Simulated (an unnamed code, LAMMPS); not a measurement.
# Glassy 85GeO2-15Li2O (mol %) (78 atoms): cost and accuracy of settings, part 2 of 3

One fixed geometry of glassy 85GeO2-15Li2O (mol %) (78 atoms) is solved on a ladder of settings. A setting counts as converged where the r.m.s. difference of forces stays under 1 % of the r.m.s. force.

unnamed code; Kohn-Sham DFT, PBE, PAW (set soft_2), plane waves.

The cell: 22 Ge, 8 Li and 48 O. The quench rate of 100 K/ps is many orders above laboratory rates. The network of bonds at the start is that of the classical potential that made the cell. The Brillouin zone is sampled at Γ only, in a cell whose shortest periodic width is 10 Å.

So far. Step 4 (Functional r2SCAN (500 eV)): Forces differ from the reference by 165 meV/Å r.m.s., 14 % of their size; the pressure by -5.5 GPa and the gap by +0.54 eV. It took 2.1 min and 10 cycles; the reference's time can't be set against it, since the two runs asked for unlike analyses.

### Step 5. Cutoff 350 eV

A lower cutoff means fewer plane waves; the question is what that does to the forces. It goes from 420 to 350 eV.

This step: Kohn-Sham DFT, PBE, PAW (set soft_2), plane waves (unnamed code).

input.yaml reads:

```yaml
crystal:
  lattice:
    - [10.33575, 0.0, 0.0]
    - [0.0, 10.33575, 0.0]
    - [0.0, 0.0, 10.33575]
  atoms:
    [... the 78 atom lines of step 3 ...]
kpoints:
  mp_grid: { grid: [1, 1, 1] }
hamiltonian:
  xc: pbe
scf:
  occupations: { method: fermi_dirac, width: 0.025 }
output:
  forces: true
  stress: true
  populations: intrinsic
  dos:
    method: { smearing: { sigma: 0.15 } }
    de: 0.1
    projected: { site_lists: { Ge: [Ge], Li: [Li], O: [O] } }
  eigenvalues: true
basis:
  ecutwfc: "350 eV"
```

Started as:

```console
$ dft run input.yaml --threads 4 --pin off --max-ram 8192MiB --backend cpu --events-out ev --progress --plain --runs-dir out
```

Numbers of over 12 decimals in the logs are rounded to 6 here.

The log of the run:

```text
Warning: basis.ecutwfc = 350 eV is below the records' recommended 420 eV, and the density's cutoff is lower with it unless basis.ecutrho_ratio is high enough to keep the records' density cutoff: compare with a run at a higher cutoff
[...]
Crystal: 78 atoms, lattice volume = 1104.145 Å³
Basis set: ecut = 350 eV, 16375 PW (Γ), exchange–correlation on 128×128×128 points (8 copies of the dense FFT grid, shifted against one another)
Bands: 388, of which v1, the nominal top of the filled ones, is band 310 counted from 1 (309 counted from 0)
Symmetry: 1 space group operations
[...]
k-points: 1
[...]
SCF iter   1: F=—  HF=-123356.241303 eV  |F-HF|=—  |Δ(HF+E_count)|=         —  Δρ=5.73e-3  dr2=1.97e-1  ethr=1.77e-3  ⟨swp⟩=6.0  Hψ=1523  notcnv=0  defer=48
[...]
SCF iter   9: F=—  HF=-123356.241069 eV  |F-HF|=—  |Δ(HF+E_count)|=   2.62e-7  Δρ=3.60e-6  dr2=1.48e-7  ethr=2.03e-10  ⟨swp⟩=2.0  Hψ=612  notcnv=0  defer=73
SCF iter  10: F=-123356.241069 eV  HF=-123356.241069 eV  |F-HF|=3.71e-9  |Δ(HF+E_count)|=   9.76e-8  Δρ=1.65e-6  dr2=3.08e-8  ethr=1.61e-11  ⟨swp⟩=11.0  Hψ=1770  notcnv=0
SCF 1 converged in 10 iterations: F = -123356.241069 eV  dr2 = 3.08e-8
[...]
SCF converged after 10 iterations
Free energy (F): -123356.241069 eV
[...]
Internal energy: -123356.241069 eV  (E = F + TS)
E sigma→0 (E₀):  -123356.241069 eV
Entropy (-TS):   -0.000000 eV (-0.000 meV/atom)
Fermi energy:    5.117004 eV
[...]
Σ components = -123356.241069   (vs F -123356.241069, Δ=0.00e0)
--- Forces (eV/Å), atoms counted from 1 ---
  atom   1  Ge     1.13634220     0.86775506     0.73029331
  atom   2  Ge    -0.95830745    -0.51424718     0.72582175
  atom   3  Ge    -1.23715465    -1.35576043    -2.99777114
  atom   4  Ge    -0.69117333    -0.67736318    -0.71929450
[...]
atom  78  O      1.79082436    -1.56121425     1.42925364
  max |Σ_I F_I| component: 2.11e-5 eV/Å
--- Stress (GPa, compression-positive) ---
        6.915862       0.831103       0.927034
        0.831103       7.676592      -0.452140
        0.927034      -0.452140      10.445415
  P = ⅓ Tr σ = 8.3460 GPa (83.460 kbar)
--- Band table (eV) ---
[...]
--- intrinsic populations: 78 sites ---
  site symbol       q [e]
     0     Ge     12.4229
     1     Ge     12.3774
     2     Ge     12.5095
[...]
77      O      6.8113
  spilling = -0.000000 (of n_electrons = 620.000000)
```

Elapsed: 34 s, on 4 threads of Arm Neoverse N1, shared host; peak memory 1.2 GiB.

The program notes that the cutoff lies under the one recommended for these potentials.

Forces differ from the reference by 16 meV/Å r.m.s., 1.4 % of their size, over a tolerance of 1 %; the energy by +59 meV/atom, the pressure by +0.23 GPa and the gap by -0.010 eV.

### Step 6. Functional LDA

LDA has no gradient correction and tends to overbind.

This step: Kohn-Sham DFT, LDA, PAW (set soft_2), plane waves (unnamed code).

input.yaml: that of step 5 with these lines changed.

```diff
@@ -10,3 +10,3 @@
 hamiltonian:
-  xc: pbe
+  xc: lda
 scf:
@@ -16,3 +16,3 @@
   stress: true
-  populations: intrinsic
+  populations: true
   dos:
@@ -22,3 +22 @@
   eigenvalues: true
-basis:
-  ecutwfc: "350 eV"
```

The log of the run:

```text
[...]
Crystal: 78 atoms, lattice volume = 1104.145 Å³
Basis set: ecut = 420 eV, 21631 PW (Γ)
Bands: 388, of which v1, the nominal top of the filled ones, is band 310 counted from 1 (309 counted from 0)
Symmetry: 1 space group operations
[...]
k-points: 1
[...]
SCF iter   1: F=—  HF=-121010.884805 eV  |F-HF|=—  |Δ(HF+E_count)|=         —  Δρ=1.41e-2  dr2=2.00e0  ethr=1.77e-3  ⟨swp⟩=6.0  Hψ=1415  notcnv=0  defer=43
[...]
SCF iter  10: F=—  HF=-121010.253688 eV  |F-HF|=—  |Δ(HF+E_count)|=   2.83e-7  Δρ=3.72e-6  dr2=1.43e-7  ethr=1.61e-11  ⟨swp⟩=11.0  Hψ=1896  notcnv=0
SCF iter  11: F=-121010.253688 eV  HF=-121010.253688 eV  |F-HF|=1.04e-8  |Δ(HF+E_count)|=   8.60e-9  Δρ=1.05e-6  dr2=1.57e-8  ethr=1.61e-11  ⟨swp⟩=4.0  Hψ=1054  notcnv=0
SCF 1 converged in 11 iterations: F = -121010.253688 eV  dr2 = 1.57e-8
[...]
SCF converged after 11 iterations
Free energy (F): -121010.253688 eV
[...]
Internal energy: -121010.253688 eV  (E = F + TS)
E sigma→0 (E₀):  -121010.253688 eV
Entropy (-TS):   -0.000000 eV (-0.000 meV/atom)
Fermi energy:    4.664336 eV
[...]
Σ components = -121010.253688   (vs F -121010.253688, Δ=0.00e0)
--- Forces (eV/Å), atoms counted from 1 ---
  atom   1  Ge     1.15894954     0.76599294     0.63354597
  atom   2  Ge    -1.04372396    -0.60654781     0.66821540
  atom   3  Ge    -1.25501407    -1.39276349    -2.93634048
  atom   4  Ge    -0.62205519    -0.64962012    -0.75153773
[...]
atom  78  O      1.20581190    -1.21777682     1.27148296
  max |Σ_I F_I| component: 2.49e-5 eV/Å
--- Stress (GPa, compression-positive) ---
       -1.235840       0.936839       0.886780
        0.936839      -0.529663      -0.627668
        0.886780      -0.627668       2.324872
  P = ⅓ Tr σ = 0.1865 GPa (1.865 kbar)
--- Band table (eV) ---
[...]
--- Löwdin populations: 78 sites ---
  site symbol       q [e]
     0     Ge     12.4705
     1     Ge     12.4186
     2     Ge     12.5471
[...]
77      O      6.7199
  spilling = 0.005694 (of n_electrons = 620.000000)
```

The job ended after 35 s (4 threads; peak memory 1.4 GiB).

Forces differ from the reference by 206 meV/Å r.m.s., 18 % of their size; the pressure by -7.9 GPa and the gap by -0.080 eV.

### Step 7. Cutoff 250 eV

A lower cutoff means fewer plane waves; the question is what that does to the forces. It goes from 420 to 250 eV.

This step: Kohn-Sham DFT, PBE, PAW (set soft_2), plane waves (unnamed code).

input.yaml: that of step 6 with these lines changed.

```diff
@@ -10,3 +10,3 @@
 hamiltonian:
-  xc: lda
+  xc: pbe
 scf:
@@ -22 +22,3 @@
   eigenvalues: true
+basis:
+  ecutwfc: "250 eV"
```

The log of the run:

```text
[...]
Crystal: 78 atoms, lattice volume = 1104.145 Å³
Basis set: ecut = 250 eV, 9843 PW (Γ), exchange–correlation on 108×108×108 points (8 copies of the dense FFT grid, shifted against one another)
Bands: 388, of which v1, the nominal top of the filled ones, is band 310 counted from 1 (309 counted from 0)
Symmetry: 1 space group operations
[...]
k-points: 1
[...]
SCF iter   1: F=—  HF=-123240.255390 eV  |F-HF|=—  |Δ(HF+E_count)|=         —  Δρ=5.18e-2  dr2=9.60e0  ethr=1.77e-3  ⟨swp⟩=7.0  Hψ=1359  notcnv=0  defer=69
[...]
SCF iter  11: F=-123234.824921 eV  HF=-123234.824921 eV  |F-HF|=1.00e-8  |Δ(HF+E_count)|=   8.09e-8  Δρ=7.38e-7  dr2=5.62e-9  ethr=1.61e-11  ⟨swp⟩=3.0  Hψ=883  notcnv=0
SCF 1 converged in 11 iterations: F = -123234.824921 eV  dr2 = 5.62e-9
[...]
SCF converged after 11 iterations
Free energy (F): -123234.824921 eV
[...]
Internal energy: -123234.824919 eV  (E = F + TS)
E sigma→0 (E₀):  -123234.824920 eV
Entropy (-TS):   -0.000002 eV (-0.000 meV/atom)
Fermi energy:    5.023702 eV
[...]
--- Forces (eV/Å), atoms counted from 1 ---
  atom   1  Ge     0.63339671     0.73681015     0.75655945
  atom   2  Ge    -0.52316995    -0.41895671     0.42263249
  atom   3  Ge    -1.18573151    -1.80160604    -3.02499679
  atom   4  Ge    -0.98016246    -0.74776003    -0.40777293
  atom   5  Ge     1.53712037     1.71617615     1.18307410
  atom   6  Ge    -0.49564408     0.01565045     0.50222808
  atom   7  Ge     0.22584502    -1.14740928    -0.60754488
  atom   8  Ge     1.42185482     1.14667139    -1.66047011
  atom   9  Ge    -2.03013481    -0.96025610     0.57094178
  atom  10  Ge    -0.44239784     0.56249487    -1.15510933
  atom  11  Ge     0.62131718     0.82608060    -0.65559894
  atom  12  Ge     0.05751929     0.37047862     0.28439849
  atom  13  Ge     0.76597785     1.19629809    -1.07326122
  atom  14  Ge     0.39883845     1.64838577    -0.59929882
[...]
atom  77  O     -0.37230990     1.24926466     1.98879979
  atom  78  O      1.96007506    -1.51977158     1.25495979
  max |Σ_I F_I| component: 4.85e-4 eV/Å
--- Stress (GPa, compression-positive) ---
        9.036680       0.870264       0.741169
        0.870264       9.712587      -0.536752
        0.741169      -0.536752      12.610262
  P = ⅓ Tr σ = 10.4532 GPa (104.532 kbar)
--- Band table (eV) ---
[...]
--- Löwdin populations: 78 sites ---
  site symbol       q [e]
     0     Ge     12.3851
     1     Ge     12.3365
     2     Ge     12.4698
[...]
77      O      6.7673
  spilling = 0.004972 (of n_electrons = 620.000000)
```

Wall time 18 s (4 threads); peak memory 0.89 GiB.

Forces differ from the reference by 228 meV/Å r.m.s., 20 % of their size, far over a tolerance of 1 %; the energy by +1615 meV/atom, the pressure by +2.3 GPa and the gap by -0.15 eV. The setting is coarser than the default on purpose.

### Step 8. The ladder side by side

Each row is set against the plane-wave reference (Kohn-Sham DFT, PBE, PAW (set soft_2), plane waves; r.m.s. force component 1.15 eV/Å). Energies are set beside the reference only for runs with its functional, potentials and electron count. The program adds a Pulay correction for the finite basis to its stress, so pressure follows the cutoff otherwise than in a code without one. Times are for 4 threads of Arm Neoverse N1, shared host. The reference's time includes ELF and grids, which some other runs skip.

| run | Δ force, r.m.s. (meV/Å) | share of r.m.s. force (%) | Δ energy (meV/atom) | Δ pressure (GPa) | Δ gap (eV) | cycles | time | host memory (GiB) |
| --- | --- | --- | --- | --- | --- | --- | --- | --- |
| reference | - | - | - | - | - | 10 | 38 s | 1.5 |
| functional r2SCAN (500 eV) | 165 | 14.3 | - | -5.51 | 0.543 | 10 | 2.1 min | 3.2 |
| cutoff 350 eV | 16.5 | 1.43 | 58.7 | 0.228 | -0.0103 | 10 | 34 s | 1.2 |
| functional LDA | 206 | 17.9 | - | -7.93 | -0.0802 | 11 | 35 s | 1.4 |
| cutoff 250 eV | 228 | 19.9 | 1615 | 2.34 | -0.146 | 11 | 18 s | 0.89 |

### Step 9. What the reference run shows

The comparisons rest on this run, so its electronic structure is set out here.

Length of the force by element:

| element | coordination | atoms | mean length of the force (eV/Å) | spread | least | most |
| --- | --- | --- | --- | --- | --- | --- |
| Ge | all | 22 | 1.98 | 0.796 | 0.578 | 3.84 |
| Li | all | 8 | 0.659 | 0.184 | 0.353 | 0.862 |
| O | all | 48 | 1.94 | 0.698 | 0.477 | 3.52 |

Löwdin charges by element (they lack the spilled electrons, 0.044 e an atom on average):

| element | coordination | atoms | mean charge (e) | spread | least | most |
| --- | --- | --- | --- | --- | --- | --- |
| Ge | all | 22 | 1.61 | 0.0391 | 1.50 | 1.66 |
| Li | all | 8 | 0.802 | 0.0117 | 0.784 | 0.824 |
| O | all | 48 | -0.802 | 0.0657 | -1.00 | -0.729 |

States in the cell by windows of 1 eV, zero at the Fermi level; the larger projections on atomic orbitals stand beside the total:

| from (eV) | to (eV) | total | O p | Ge p | Ge s |
| --- | --- | --- | --- | --- | --- |
| -14 | -13 | 0.0 | 0.0 | 0.0 | 0.0 |
| -13 | -12 | 2.0 | 1.1 | 0.1 | 0.7 |
| -12 | -11 | 8.0 | 4.6 | 0.3 | 2.5 |
| -11 | -10 | 8.6 | 5.1 | 0.6 | 2.2 |
| -10 | -9 | 10.8 | 6.7 | 1.1 | 2.2 |
| -9 | -8 | 11.5 | 7.6 | 1.6 | 1.5 |
| -8 | -7 | 23.8 | 17.5 | 5.4 | 0.3 |
| -7 | -6 | 15.3 | 11.4 | 3.5 | 0.1 |
| -6 | -5 | 26.9 | 21.7 | 2.8 | 0.4 |
| -5 | -4 | 48.5 | 42.6 | 3.0 | 0.3 |
| -4 | -3 | 56.5 | 53.0 | 1.6 | 0.2 |
| -3 | -2 | 50.3 | 48.3 | 0.8 | 0.1 |
| -2 | -1 | 17.7 | 16.9 | 0.3 | 0.0 |
| -1 | 0 | 8.2 | 7.7 | 0.2 | 0.0 |
| 0 | 1 | 2.0 | 0.2 | 0.1 | 0.9 |
| 1 | 2 | 2.0 | 0.4 | 0.3 | 0.8 |
| 2 | 3 | 6.5 | 1.3 | 1.0 | 2.7 |
| 3 | 4 | 12.1 | 2.4 | 2.4 | 4.4 |
| 4 | 5 | 12.7 | 2.2 | 3.6 | 3.1 |

Between -26 and -14 eV lie 259 more states.

The stored curve holds about 547 of the 620 electrons; the rest, give or take the few that broadening carries across the Fermi level, lie in deeper levels below its range.

The levels nearest the highest filled one (over half full), pooled over k-points and spins:

| level less the highest filled one (eV) | occupation |
| --- | --- |
| -0.995 | 2 |
| -0.681 | 2 |
| -0.270 | 2 |
| -0.201 | 2 |
| -0.0624 | 2 |
| 0 | 2 |
| 0.837 | 0 |
| 2.24 | 0 |
| 2.59 | 0 |
| 2.81 | 0 |
| 2.96 | 0 |
| 3.47 | 0 |

Valence density in the ac plane at fractional y = 0.677, with atoms of Ge and Li and O within 0.2 Å of it. It is the smooth field of the valence electrons, not physical close to the nuclei.

Values in e/Å³, 13 rows by 16 columns, each cell a mean:
```
 0  0  0  0  0  0  0  1  1  0  0  0  0  0  0  0
 0  0  0  0  0  0  0  0  0  0  0  0  0  0  0  0
 1  0  0  0  0  0  0  0  4  4  1  0  0  0  0  0
17  1  0  0  0  0  0  0  2  2  1  0  2  4  1 10
 2  1  0  0  0  1  1  0  0  0  0  0  1  2  1  1
 1  3  1  0  1  5  3  0  0  0  0  0  0  0  0  0
 0  0  0  1  1  1  1  0  0  0  0  0  0  0  0  0
 0  0  1  1  0  0  0  0  0  0  0  0  0  0  0  0
 0  0  3  4  0  0  0  0  0  0  0  0  0  0  0  0
 0  0  0  1  0  0  0  0  1  1  0  0  0  0  0  0
 1  0  0  2  3  0  0  1 17  7  0  0  0  0  6 16
 2  4  2  0  0  0  0  1  2  1  0  0  0  1  2  6
 1  3  1  0  0  0  0  3  5  1  0  0  1  2  1  0
```
Columns run along a (10.3 Å), rows up along c (10.3 Å). Atoms in or near the plane, at fractional coordinates: Ge at (0.94, 0.16), Ge at (0.00, 0.71), Ge at (0.54, 0.18), Li at (0.25, 0.17), O at (0.56, 0.78), O at (0.35, 0.57), O at (0.09, 0.08), O at (0.50, 0.02), O at (0.83, 0.70).

ELF in the ac plane at fractional y = 0.677, with atoms of Ge and Li and O within 0.2 Å of it. It is the smooth field of the valence electrons, not physical close to the nuclei.

Values in units of 1e-1, 13 rows by 16 columns, each cell a mean:
```
1.4 2.6 1.1 0.2 0.1 0.3 2.9 6.2 6.2 3.4 0.4 0.7 4.0 5.7 3.5 0.5
1.2 1.5 0.5 0.1 0.4 0.6 0.5 1.6 3.6 4.0 2.0 0.4 0.3 0.5 0.3 0.4
2.1 2.3 1.0 0.1 0.1 0.2 0.4 4.9 7.3 6.7 5.5 1.6 3.5 5.2 3.1 1.7
0.5 1.8 0.9 0.1 0.6 1.4 0.7 3.4 7.6 6.8 3.5 2.3 7.1 6.9 6.0 1.0
3.1 6.1 5.5 1.0 4.4 7.6 6.2 1.6 1.1 1.2 1.1 1.7 6.9 8.0 5.4 1.8
6.9 8.1 6.8 2.0 6.0 6.5 7.7 4.4 0.4 1.0 0.8 0.3 2.1 3.3 1.2 1.7
3.7 4.2 2.7 2.2 3.1 6.1 6.5 3.0 0.2 0.3 0.2 0.0 0.0 0.1 0.0 0.7
0.3 2.8 5.9 5.9 3.5 1.1 0.6 0.2 0.0 0.0 0.0 0.0 0.0 0.1 0.4 0.3
0.6 5.3 7.6 7.2 5.7 0.7 1.0 0.7 0.5 0.4 0.6 0.6 0.1 0.5 1.8 1.9
1.0 1.6 5.1 5.1 1.9 1.6 4.1 2.3 1.6 1.7 2.3 2.6 0.3 0.6 1.8 2.1
2.8 4.2 2.4 4.2 7.4 1.1 2.6 2.0 0.3 1.1 2.4 1.7 0.7 2.0 1.3 0.6
6.0 6.5 7.7 2.5 2.3 0.2 1.8 4.6 4.3 2.6 0.9 1.1 5.4 6.5 3.4 1.6
6.3 7.8 7.2 3.1 0.2 0.7 5.9 7.6 6.7 6.3 0.8 2.5 7.8 8.2 5.7 1.6
```
Columns run along a (10.3 Å), rows up along c (10.3 Å). Atoms in or near the plane, at fractional coordinates: Ge at (0.94, 0.16), Ge at (0.00, 0.71), Ge at (0.54, 0.18), Li at (0.25, 0.17), O at (0.56, 0.78), O at (0.35, 0.57), O at (0.09, 0.08), O at (0.50, 0.02), O at (0.83, 0.70).

Mean Löwdin charges: Ge +1.61, Li +0.80, O -0.80 e (they miss 0.55 % of the electrons, so they add up to more than the cell's charge). The largest share in the top eV of filled states is O p (96 % of the projected weight), and in the lowest eV of empty states Ge s (45 % of the projected weight).

(Part 2 of 3 ends here.)

[Logs are printed without paths, hosts, clocks, repeated set-up lines and the standing remarks that a program may print on its own settings, such as how far it seeks lower states.]

[Hosts, paths, dates, database ids (printed as entryN), source tags and the programs' standing remarks are cut or masked in the printed files.]
